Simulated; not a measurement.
# Glassy 61P2O5-28SrO-11Al2O3 (mol %) (97 atoms): from LDA to hybrid functionals, part 3 of 4

What does exact exchange change in glassy 61P2O5-28SrO-11Al2O3 (mol %) (97 atoms)?

Kohn-Sham DFT, PBE, PAW (set soft_2), plane waves.

The cell: 22 P, 5 Sr, 4 Al and 66 O. The quench rate of 500 K/ps is orders of magnitude faster than experiment. The network of bonds at the start is that of the classical potential that made the cell. Only the Γ point is sampled, in a cell whose shortest periodic width is 11 Å.

So far. Step 5 (Functional LDA): Forces differ from the reference by 235 meV/Å r.m.s., 14 % of their size; the pressure by -7.1 GPa and the gap by +0.0075 eV. Step 6 (Functional PBE0): Forces differ from the reference by 337 meV/Å r.m.s., 21 % of their size; the pressure by -5.6 GPa and the gap by +2.5 eV. It took 5.8 min and 20 cycles; the reference's time can't be set against it, since the two runs asked for unlike analyses.

## Step 7: Functional PBEsol

PBEsol restores the gradient expansion of exchange for slowly varying densities and usually gives shorter bonds in solids than PBE.

This step: Kohn-Sham DFT, PBEsol, PAW (set soft_2), plane waves.

input.yaml reads:

```yaml
crystal:
  lattice:
    - [11.09234, 0.0, 0.0]
    - [0.0, 11.09234, 0.0]
    - [0.0, 0.0, 11.09234]
  atoms:
    [... the 97 atom lines of step 2 ...]
kpoints:
  mp_grid: { grid: [1, 1, 1] }
hamiltonian:
  xc: pbesol
scf:
  occupations: { method: fixed }
output:
  forces: true
  stress: true
  populations: true
  dos:
    method: { smearing: { sigma: 0.08 } }
    de: 0.1
    projected: { site_lists: { Al: [Al], O: [O], P: [P], Sr: [Sr] } }
  eigenvalues: true
```

Launch:

```bash
> dft run input.yaml --threads 4 --pin off --max-ram 8192MiB --backend cpu --events-out ev --progress --plain --runs-dir out
```

Numbers of over 12 decimals in the logs are rounded to 6 here.

The program printed:

```text
[...]
Crystal: 97 atoms, lattice volume = 1364.802 Å³
Basis set: ecut = 420 eV, 26745 PW (Γ), exchange–correlation on 150×150×150 points (8 copies of the dense FFT grid, shifted against one another)
Bands: 381, of which v1, the nominal top of the filled ones, is band 284 counted from 1 (283 counted from 0)
Symmetry: 1 space group operations
[...]
k-points: 1
[...]
SCF iter   1: F=—  HF=-72900.538771 eV  |F-HF|=—  |Δ(HF+E_count)|=         —  Δρ=1.17e-2  dr2=1.86e0  ethr=1.77e-3  ⟨swp⟩=8.0  Hψ=1572  notcnv=0  defer=95
[...]
SCF iter  11: F=—  HF=-72899.934203 eV  |F-HF|=—  |Δ(HF+E_count)|=   4.60e-7  Δρ=3.13e-6  dr2=1.23e-7  ethr=1.76e-11  ⟨swp⟩=26.0  Hψ=3467  notcnv=0
SCF iter  12: F=-72899.934203 eV  HF=-72899.934203 eV  |F-HF|=1.18e-8  |Δ(HF+E_count)|=   4.14e-8  Δρ=1.09e-6  dr2=1.61e-8  ethr=1.76e-11  ⟨swp⟩=5.0  Hψ=1182  notcnv=0
SCF 1 converged in 12 iterations: F = -72899.934203 eV  dr2 = 1.61e-8
[...]
SCF converged after 12 iterations
Free energy (F): -72899.934203 eV
[...]
Internal energy: -72899.934203 eV  (E = F + TS)
E sigma→0 (E₀):  -72899.934203 eV
Fermi energy:    5.229359 eV
[...]
Σ components = -72899.934203   (vs F -72899.934203, Δ=0.00e0)
--- Forces (eV/Å), atoms counted from 1 ---
  atom   1  P     -1.01189870     0.65809585     2.26272990
  atom   2  P      0.12954285     0.17748919     2.99768493
  atom   3  P      0.00929828     3.15642939     1.83036004
  atom   4  P     -2.11373984     2.31079564    -0.56136923
[...]
atom  97  O     -0.54167051     0.14946347    -0.04866374
  max |Σ_I F_I| component: 1.31e-4 eV/Å
--- Stress (GPa, compression-positive) ---
        0.191825      -0.437426       0.284984
       -0.437425      -0.200270      -0.336150
        0.284988      -0.336151      -1.309015
  P = ⅓ Tr σ = -0.4392 GPa (-4.392 kbar)
--- Band table (eV) ---
[...]
--- Löwdin populations: 97 sites ---
  site symbol       q [e]
     0      P      2.9054
     1      P      2.7827
     2      P      2.7765
[...]
96      O      6.7825
  spilling = 0.017326 (of n_electrons = 568.000000)
```

Elapsed: 27 s, on 4 threads of Arm Neoverse V1, shared host; peak memory 1.7 GiB; 1.7 min of CPU time.

Forces differ from the reference by 84 meV/Å r.m.s., 5.2 % of their size; the pressure by -2.9 GPa and the gap by -0.0082 eV.

## Step 8: Functional B3LYP

B3LYP mixes in a fifth of exact exchange at all ranges, with LYP correlation.

This step: Kohn-Sham DFT, B3LYP, PAW (set soft_2), plane waves.

input.yaml, as its differences from that of step 7:

```diff
@@ -10,3 +10,3 @@
 hamiltonian:
-  xc: pbesol
+  xc: b3lyp
 scf:
```

The program printed:

```text
[...]
Crystal: 97 atoms, lattice volume = 1364.802 Å³
Basis set: ecut = 420 eV, 26745 PW (Γ), exchange–correlation on 150×150×150 points (8 copies of the dense FFT grid, shifted against one another)
Bands: 381, of which v1, the nominal top of the filled ones, is band 284 counted from 1 (283 counted from 0)
Symmetry: 1 space group operations
[...]
k-points: 1
[...]
SCF iter   1: F=—  HF=-74259.610767 eV  |F-HF|=—  |Δ(HF+E_count)|=         —  Δρ=1.58e-2  dr2=2.78e0  ethr=1.77e-3  ⟨swp⟩=11.0  Hψ=2269  notcnv=0
[...]
SCF iter   6: F=—  HF=-74258.760254 eV  |F-HF|=—  |Δ(HF+E_count)|=   3.73e-5  Δρ=1.47e-4  dr2=1.81e-4  ethr=1.73e-7  ⟨swp⟩=4.0  Hψ=1085  notcnv=0
SCF iter   7: F=-74258.760254 eV  HF=-74258.760255 eV  |F-HF|=2.53e-7  |Δ(HF+E_count)|=   6.13e-7  Δρ=6.15e-5  dr2=2.50e-5  ethr=3.20e-8  ⟨swp⟩=4.0  Hψ=963  notcnv=0
SCF 1 stopped early in 7 iterations: F = -74258.760254 eV  dr2 = 2.50e-5
[...]
Frozen-core exchange: fock
SCF iter   1: F=—  HF=-74302.985511 eV  |F-HF|=—  |Δ(HF+E_count)|=         —  Δρ=6.33e-3  dr2=5.74e-1  ethr=4.39e-8  ⟨swp⟩=13.0  Hψ=2849  notcnv=0
[...]
SCF iter   5: F=—  HF=-74302.921899 eV  |F-HF|=—  |Δ(HF+E_count)|=   1.62e-3  Δρ=2.38e-4  dr2=5.59e-4  ethr=4.39e-8  ⟨swp⟩=6.0  Hψ=1478  notcnv=0
SCF iter   6: F=-74302.921761 eV  HF=-74302.921770 eV  |F-HF|=8.92e-6  |Δ(HF+E_count)|=   1.29e-4  Δρ=5.73e-5  dr2=4.35e-5  ethr=4.39e-8  ⟨swp⟩=4.0  Hψ=1018  notcnv=0
SCF 2 stopped early in 6 iterations: F = -74302.921761 eV  dr2 = 4.35e-5
[...]
hybrid outer 1: dexx = +1.599e-1 eV, tail = 1.78e-4 eV
Frozen-core exchange: fock
SCF iter   1: F=—  HF=-74302.920795 eV  |F-HF|=—  |Δ(HF+E_count)|=         —  Δρ=8.17e-5  dr2=7.80e-5  ethr=1.56e-7  ⟨swp⟩=8.0  Hψ=967  notcnv=0
[...]
SCF iter   5: F=—  HF=-74302.920774 eV  |F-HF|=—  |Δ(HF+E_count)|=   6.78e-8  Δρ=1.82e-6  dr2=2.78e-8  ethr=9.12e-12  ⟨swp⟩=14.0  Hψ=1379  notcnv=0
SCF iter   6: F=-74302.920774 eV  HF=-74302.920774 eV  |F-HF|=8.88e-10  |Δ(HF+E_count)|=   6.26e-9  Δρ=5.36e-7  dr2=2.37e-9  ethr=4.67e-12  ⟨swp⟩=4.0  Hψ=861  notcnv=0
SCF 3 converged in 6 iterations: F = -74302.920774 eV  dr2 = 2.37e-9
[...]
Free energy (F): -74302.920775 eV
Frozen-core exchange: fock
[...]
Internal energy: -74302.920775 eV  (E = F + TS)
E sigma→0 (E₀):  -74302.920775 eV
Fermi energy:    4.135432 eV
[...]
Σ components = -74302.920775   (vs F -74302.920775, Δ=0.00e0)
--- Forces (eV/Å), atoms counted from 1 ---
  atom   1  P     -0.81019996     0.75547709     2.38376153
  atom   2  P      0.17484750     0.36727295     3.21197975
  atom   3  P     -0.08172951     3.43064835     2.03006922
  atom   4  P     -2.27070351     2.54357418    -0.64339410
[...]
atom  97  O     -0.42473847    -0.17592499     0.02779000
  max |Σ_I F_I| component: 1.76e-4 eV/Å
--- Stress (GPa, compression-positive) ---
       -0.582443      -0.478562       0.464982
       -0.478564      -1.001570      -0.433832
        0.464971      -0.433830      -2.173465
  P = ⅓ Tr σ = -1.2525 GPa (-12.525 kbar)
--- Band table (eV) ---
[...]
--- Löwdin populations: 97 sites ---
  site symbol       q [e]
     0      P      2.7922
     1      P      2.6787
     2      P      2.6715
[...]
96      O      6.8301
  spilling = 0.016718 (of n_electrons = 568.000000)
```

Run time: 5.5 min. Hardware: 4 threads; peak memory 4.2 GiB.

Forces differ from the reference by 287 meV/Å r.m.s., 18 % of their size; the pressure by -3.8 GPa and the gap by +2.1 eV. It took 5.5 min and 19 cycles; the reference's time can't be set against it, since the two runs asked for unlike analyses.

## Step 9: What each setting buys

Differences are against the plane-wave reference (Kohn-Sham DFT, PBE, PAW (set soft_2), plane waves), whose r.m.s. force component is 1.63 eV/Å. Times are for 4 threads of Arm Neoverse V1, shared host. The reference's time includes grids, which some other runs skip.

| run | Δ force, r.m.s. (meV/Å) | share of r.m.s. force (%) | Δ pressure (GPa) | Δ gap (eV) | cycles | time | host memory (GiB) |
| --- | --- | --- | --- | --- | --- | --- | --- |
| reference | - | - | - | - | 11 | 27 s | 1.7 |
| functional HSE06 | 335 | 20.6 | -5.52 | 1.74 | 19 | 5.7 min | 4.2 |
| functional r2SCAN (500 eV) | 246 | 15.1 | -5.13 | 0.652 | 11 | 62 s | 3.5 |
| functional LDA | 235 | 14.4 | -7.13 | 0.0075 | 12 | 28 s | 1.6 |
| functional PBE0 | 337 | 20.7 | -5.61 | 2.52 | 20 | 5.8 min | 4.2 |
| functional PBEsol | 83.8 | 5.15 | -2.94 | -0.0082 | 12 | 27 s | 1.7 |
| functional B3LYP | 287 | 17.7 | -3.75 | 2.07 | 19 | 5.5 min | 4.2 |

## Step 10: What the reference run shows

The comparisons rest on this run, so its electronic structure is set out here.

Neighbours are counted within 2.08 Å (O-P), 3.23 Å (O-Sr), 2.38 Å (O-Al).

Length of the force by element and coordination:

| element | coordination | atoms | mean length of the force (eV/Å) | spread | least | most |
| --- | --- | --- | --- | --- | --- | --- |
| Al | all | 4 | 1.96 | 0.431 | 1.27 | 2.45 |
| Al | 4 | 2 | 2.30 | 0.150 | 2.15 | 2.45 |
| Al | 5 | 2 | 1.63 | 0.359 | 1.27 | 1.99 |
| O | all | 66 | 2.02 | 1.22 | 0.209 | 6.17 |
| O | 1 | 4 | 1.52 | 0.609 | 0.766 | 2.35 |
| O | 2 | 52 | 2.06 | 1.32 | 0.209 | 6.17 |
| O | 3 | 10 | 2.00 | 0.692 | 0.725 | 3.08 |
| P | all | 22 | 3.95 | 1.11 | 2.34 | 6.63 |
| P | 4 | 21 | 4.02 | 1.10 | 2.34 | 6.63 |
| P | 5 | 1 | 2.58 | 0 | 2.58 | 2.58 |
| Sr | all | 5 | 1.69 | 0.707 | 0.901 | 2.56 |
| Sr | 5 | 1 | 2.47 | 0 | 2.47 | 2.47 |
| Sr | 6 | 2 | 1.73 | 0.831 | 0.901 | 2.56 |
| Sr | 7 | 2 | 1.27 | 0.261 | 1.00 | 1.53 |

Löwdin charges by element and coordination (they lack the spilled electrons, 0.100 e an atom on average):

| element | coordination | atoms | mean charge (e) | spread | least | most |
| --- | --- | --- | --- | --- | --- | --- |
| Al | all | 4 | 1.34 | 0.0173 | 1.33 | 1.37 |
| Al | 4 | 2 | 1.35 | 0.021 | 1.33 | 1.37 |
| Al | 5 | 2 | 1.34 | 0.0104 | 1.33 | 1.35 |
| O | all | 66 | -0.815 | 0.093 | -0.990 | -0.670 |
| O | 1 | 4 | -0.885 | 0.0564 | -0.936 | -0.793 |
| O | 2 | 52 | -0.793 | 0.0883 | -0.990 | -0.670 |
| O | 3 | 10 | -0.900 | 0.0587 | -0.984 | -0.776 |
| P | all | 22 | 2.23 | 0.0491 | 2.12 | 2.33 |
| P | 4 | 21 | 2.24 | 0.0427 | 2.18 | 2.33 |
| P | 5 | 1 | 2.12 | 0 | 2.12 | 2.12 |
| Sr | all | 5 | 1.78 | 0.0214 | 1.77 | 1.82 |
| Sr | 5 | 1 | 1.77 | 0 | 1.77 | 1.77 |
| Sr | 6 | 2 | 1.77 | 0.0069 | 1.77 | 1.78 |
| Sr | 7 | 2 | 1.80 | 0.0262 | 1.77 | 1.82 |

States in the cell by windows of 1 eV, zero at the Fermi level; the larger projections on atomic orbitals stand beside the total:

| from (eV) | to (eV) | total | O p | P p | O s | Sr p |
| --- | --- | --- | --- | --- | --- | --- |
| -18 | -17 | 20.2 | 0.6 | 1.4 | 6.1 | 11.7 |
| -17 | -16 | 17.9 | 2.5 | 0.9 | 2.4 | 11.3 |
| -16 | -15 | 4.0 | 2.3 | 0.6 | 0.5 | 0.0 |
| -15 | -14 | 8.0 | 4.9 | 1.3 | 0.8 | 0.0 |
| -14 | -13 | 10.7 | 6.9 | 2.0 | 0.8 | 0.0 |
| -13 | -12 | 8.9 | 6.1 | 2.0 | 0.3 | 0.0 |
| -12 | -11 | 8.4 | 5.6 | 1.9 | 0.4 | 0.0 |
| -11 | -10 | 8.1 | 5.6 | 1.1 | 0.4 | 0.0 |
| -10 | -9 | 12.5 | 8.7 | 1.3 | 1.2 | 0.0 |
| -9 | -8 | 30.8 | 23.5 | 3.0 | 2.6 | 0.1 |
| -8 | -7 | 38.4 | 31.2 | 2.8 | 2.5 | 0.0 |
| -7 | -6 | 45.3 | 38.2 | 2.5 | 2.5 | 0.1 |
| -6 | -5 | 46.1 | 40.3 | 2.1 | 1.8 | 0.1 |
| -5 | -4 | 48.7 | 43.9 | 1.9 | 1.3 | 0.1 |
| -4 | -3 | 55.0 | 51.1 | 1.4 | 0.7 | 0.1 |
| -3 | -2 | 35.0 | 32.9 | 0.8 | 0.3 | 0.0 |
| -2 | -1 | 22.2 | 21.0 | 0.4 | 0.2 | 0.0 |
| -1 | 0 | 8.7 | 8.3 | 0.1 | 0.0 | 0.0 |
| 0 | 1 | 2.1 | 1.3 | 0.1 | 0.2 | 0.0 |
| 1 | 2 | 3.1 | 0.4 | 0.6 | 0.6 | 0.0 |
| 2 | 3 | 11.1 | 1.3 | 1.9 | 1.4 | 0.0 |
| 3 | 4 | 16.3 | 1.8 | 3.5 | 1.7 | 0.0 |
| 4 | 5 | 31.0 | 3.0 | 7.2 | 2.6 | 0.0 |

The curve was stored every 0.100 eV, coarse against its broadening of 0.08 eV, so these counts are rough.

With fixed occupations the program's Fermi level is the highest filled level.

Between -26 and -18 eV lie 126 more states.

The levels nearest the highest filled one (over half full), pooled over k-points and spins:

| level less the highest filled one (eV) | occupation |
| --- | --- |
| -1.15 | 2 |
| -0.925 | 2 |
| -0.865 | 2 |
| -0.808 | 2 |
| -0.309 | 2 |
| 0 | 2 |
| 0.993 | 0 |
| 1.92 | 0 |
| 2.05 | 0 |
| 2.38 | 0 |
| 2.55 | 0 |
| 2.70 | 0 |

Electrostatic potential energy in the ac plane at fractional y = 0.544, with atoms of P and Sr and O within 0.2 Å of it. With pseudopotentials it is smooth inside the atoms' cores, unlike the true potential.

Ten even steps from '_' (-41 eV) to '@' (12 eV), each cell a mean:
```
##%%@@@@@@%%**++--==##%%@@@@@@@@@@@@@@@@@@@@@@%%%%##--______::
%%@@@@@@@@%%##****##%%@@@@@@@@@@@@@@@@@@@@@@@@@@%%%%**==--==##
@@@@@@@@@@%%%%%%%%%%@@@@@@@@@@@@@@@@@@@@@@@@@@@@@@%%%%%%%%%%%%
@@@@@@@@@@%%##%%@@@@@@@@@@####@@@@@@@@@@@@@@@@@@@@@@@@@@@@@@@@
@@@@%%%%%%%%%%@@@@@@@@@@++::::**@@@@@@@@@@@@@@@@@@@@@@@@@@@@@@
@@%%%%%%%%@@@@@@@@@@@@@@++..::**@@@@@@@@@@@@@@@@@@@@@@@@@@@@@@
@@%%%%##%%@@@@@@@@@@@@%%##****%%@@@@@@@@@@@@@@@@@@@@@@@@@@@@@@
@@%%++--**@@@@@@@@@@%%**--::==##%%@@@@@@@@@@%%%%%%@@@@@@@@@@@@
@@**..__::%%@@@@@@@@%%++..__::**####%%%%%%%%**----##@@@@@@@@@@
@@##--::++@@@@@@@@@@%%##++==++####**##%%%%##::____==@@@@@@@@@@
@@%%%%%%@@@@@@@@@@@@@@%%%%%%%%%%%%%%%%%%%%##++::--**@@@@@@@@@@
@@%%%%@@@@@@@@@@@@@@@@@@@@@@@@@@@@@@@@%%%%%%%%%%%%@@@@@@@@@@@@
%%@@@@@@@@@@@@@@@@@@@@@@@@@@@@@@@@@@@@@@@@@@@@@@@@@@@@@@@@##**
++@@@@@@@@@@@@@@@@@@@@@@@@@@@@@@@@@@@@@@@@@@@@@@@@@@@@@@**::..
**@@@@@@@@@@@@@@@@%%@@@@@@@@@@@@@@@@@@@@@@@@@@@@@@@@@@@@##--::
++%%@@@@@@@@@@@@%%====##@@@@@@@@@@@@@@@@@@@@@@@@@@@@@@%%++::::
..**%%@@@@@@@@@@++..__==@@@@@@@@@@@@@@@@@@@@@@@@%%******..____
..**%%@@@@@@@@@@##--::**@@@@@@@@@@@@@@@@@@@@@@@@==____--..____
++##@@@@@@@@@@@@@@@@@@@@@@@@@@@@@@@@@@@@@@@@@@@@==....++**----
##%%@@@@@@@@@@@@@@@@@@@@@@@@@@@@@@####%%@@@@@@@@@@####%%%%%%%%
@@@@@@@@@@@@@@@@@@@@@@@@@@@@@@@@**....--%%@@@@@@@@@@@@%%%%%%%%
%%@@@@@@@@@@@@@@@@@@@@@@@@@@@@@@++..__--%%@@@@@@@@%%##******##
##%%@@@@@@@@%%%%##%%%%@@@@@@@@@@%%**++##@@@@@@@@%%##==..__..==
**%%@@@@@@%%##**====##%%@@@@@@@@@@@@@@@@@@@@@@%%%%##::______..
```
Columns run along a (11.1 Å; values clipped at the 3rd and 97th percentile), rows up along c (11.1 Å). Atoms in or near the plane, at fractional coordinates: P at (0.96, 0.28), Sr at (0.91, 0.00), O at (0.83, 0.24), O at (0.32, 0.30), O at (0.76, 0.59), O at (0.58, 0.11), O at (0.10, 0.63).

Valence density in the ac plane at fractional y = 0.544, with atoms of P and Sr and O within 0.2 Å of it. It is the smooth field of the valence electrons, not physical close to the nuclei.

Values in e/Å³, 13 rows by 16 columns, each cell a mean:
```
0.1 0.0 0.1 0.5 1.2 0.4 0.0 0.0 0.0 0.0 0.0 0.0 0.0 0.6 1.9 1.3
0.1 0.1 0.3 0.6 0.2 0.1 0.2 0.3 0.1 0.0 0.0 0.0 0.0 0.0 0.2 0.2
0.2 0.2 0.4 0.5 0.1 0.2 2.1 3.5 0.4 0.0 0.0 0.0 0.0 0.0 0.1 0.3
0.2 0.6 0.4 0.1 0.0 0.2 1.0 1.4 0.3 0.1 0.0 0.0 0.1 0.0 0.0 0.1
0.7 4.5 2.2 0.1 0.1 0.4 0.7 0.5 0.6 0.6 0.2 0.9 2.3 0.4 0.0 0.0
0.3 1.5 0.7 0.1 0.0 0.2 0.4 0.3 0.5 0.6 0.3 1.7 4.1 0.7 0.0 0.0
0.3 0.1 0.1 0.1 0.1 0.2 0.3 0.1 0.0 0.1 0.1 0.2 0.2 0.1 0.2 0.7
1.1 0.1 0.1 0.1 0.2 0.2 0.1 0.0 0.0 0.0 0.0 0.0 0.0 0.1 0.9 3.7
0.5 0.1 0.0 0.1 1.7 3.2 0.4 0.0 0.0 0.0 0.0 0.0 0.2 0.4 0.6 1.1
0.8 0.2 0.0 0.1 1.6 3.1 0.4 0.0 0.0 0.0 0.0 0.1 1.9 4.8 1.4 0.5
1.0 0.3 0.0 0.0 0.1 0.1 0.0 0.0 0.4 1.1 0.3 0.1 0.7 1.7 0.5 0.6
0.2 0.1 0.0 0.0 0.1 0.0 0.0 0.1 1.8 5.2 1.0 0.1 0.0 0.2 0.5 0.3
0.2 0.0 0.1 0.4 1.2 0.5 0.0 0.0 0.3 0.7 0.2 0.0 0.0 0.9 2.2 1.8
```
Columns run along a (11.1 Å), rows up along c (11.1 Å). Atoms in or near the plane, at fractional coordinates: P at (0.96, 0.28), Sr at (0.91, 0.00), O at (0.83, 0.24), O at (0.32, 0.30), O at (0.76, 0.59), O at (0.58, 0.11), O at (0.10, 0.63).

Mean Löwdin charges: Al +1.34, O -0.81, P +2.23, Sr +1.78 e (they miss 1.7 % of the electrons, so they add up to more than the cell's charge).

(Part 3 of 4 ends here.)

[Logs are printed without paths, hosts, clocks, repeated set-up lines and the standing remarks that a program may print on its own settings, such as how far it seeks lower states.]

[Hosts, paths, dates, database ids (printed as entryN), source tags and the programs' standing remarks are cut or masked in the printed files.]
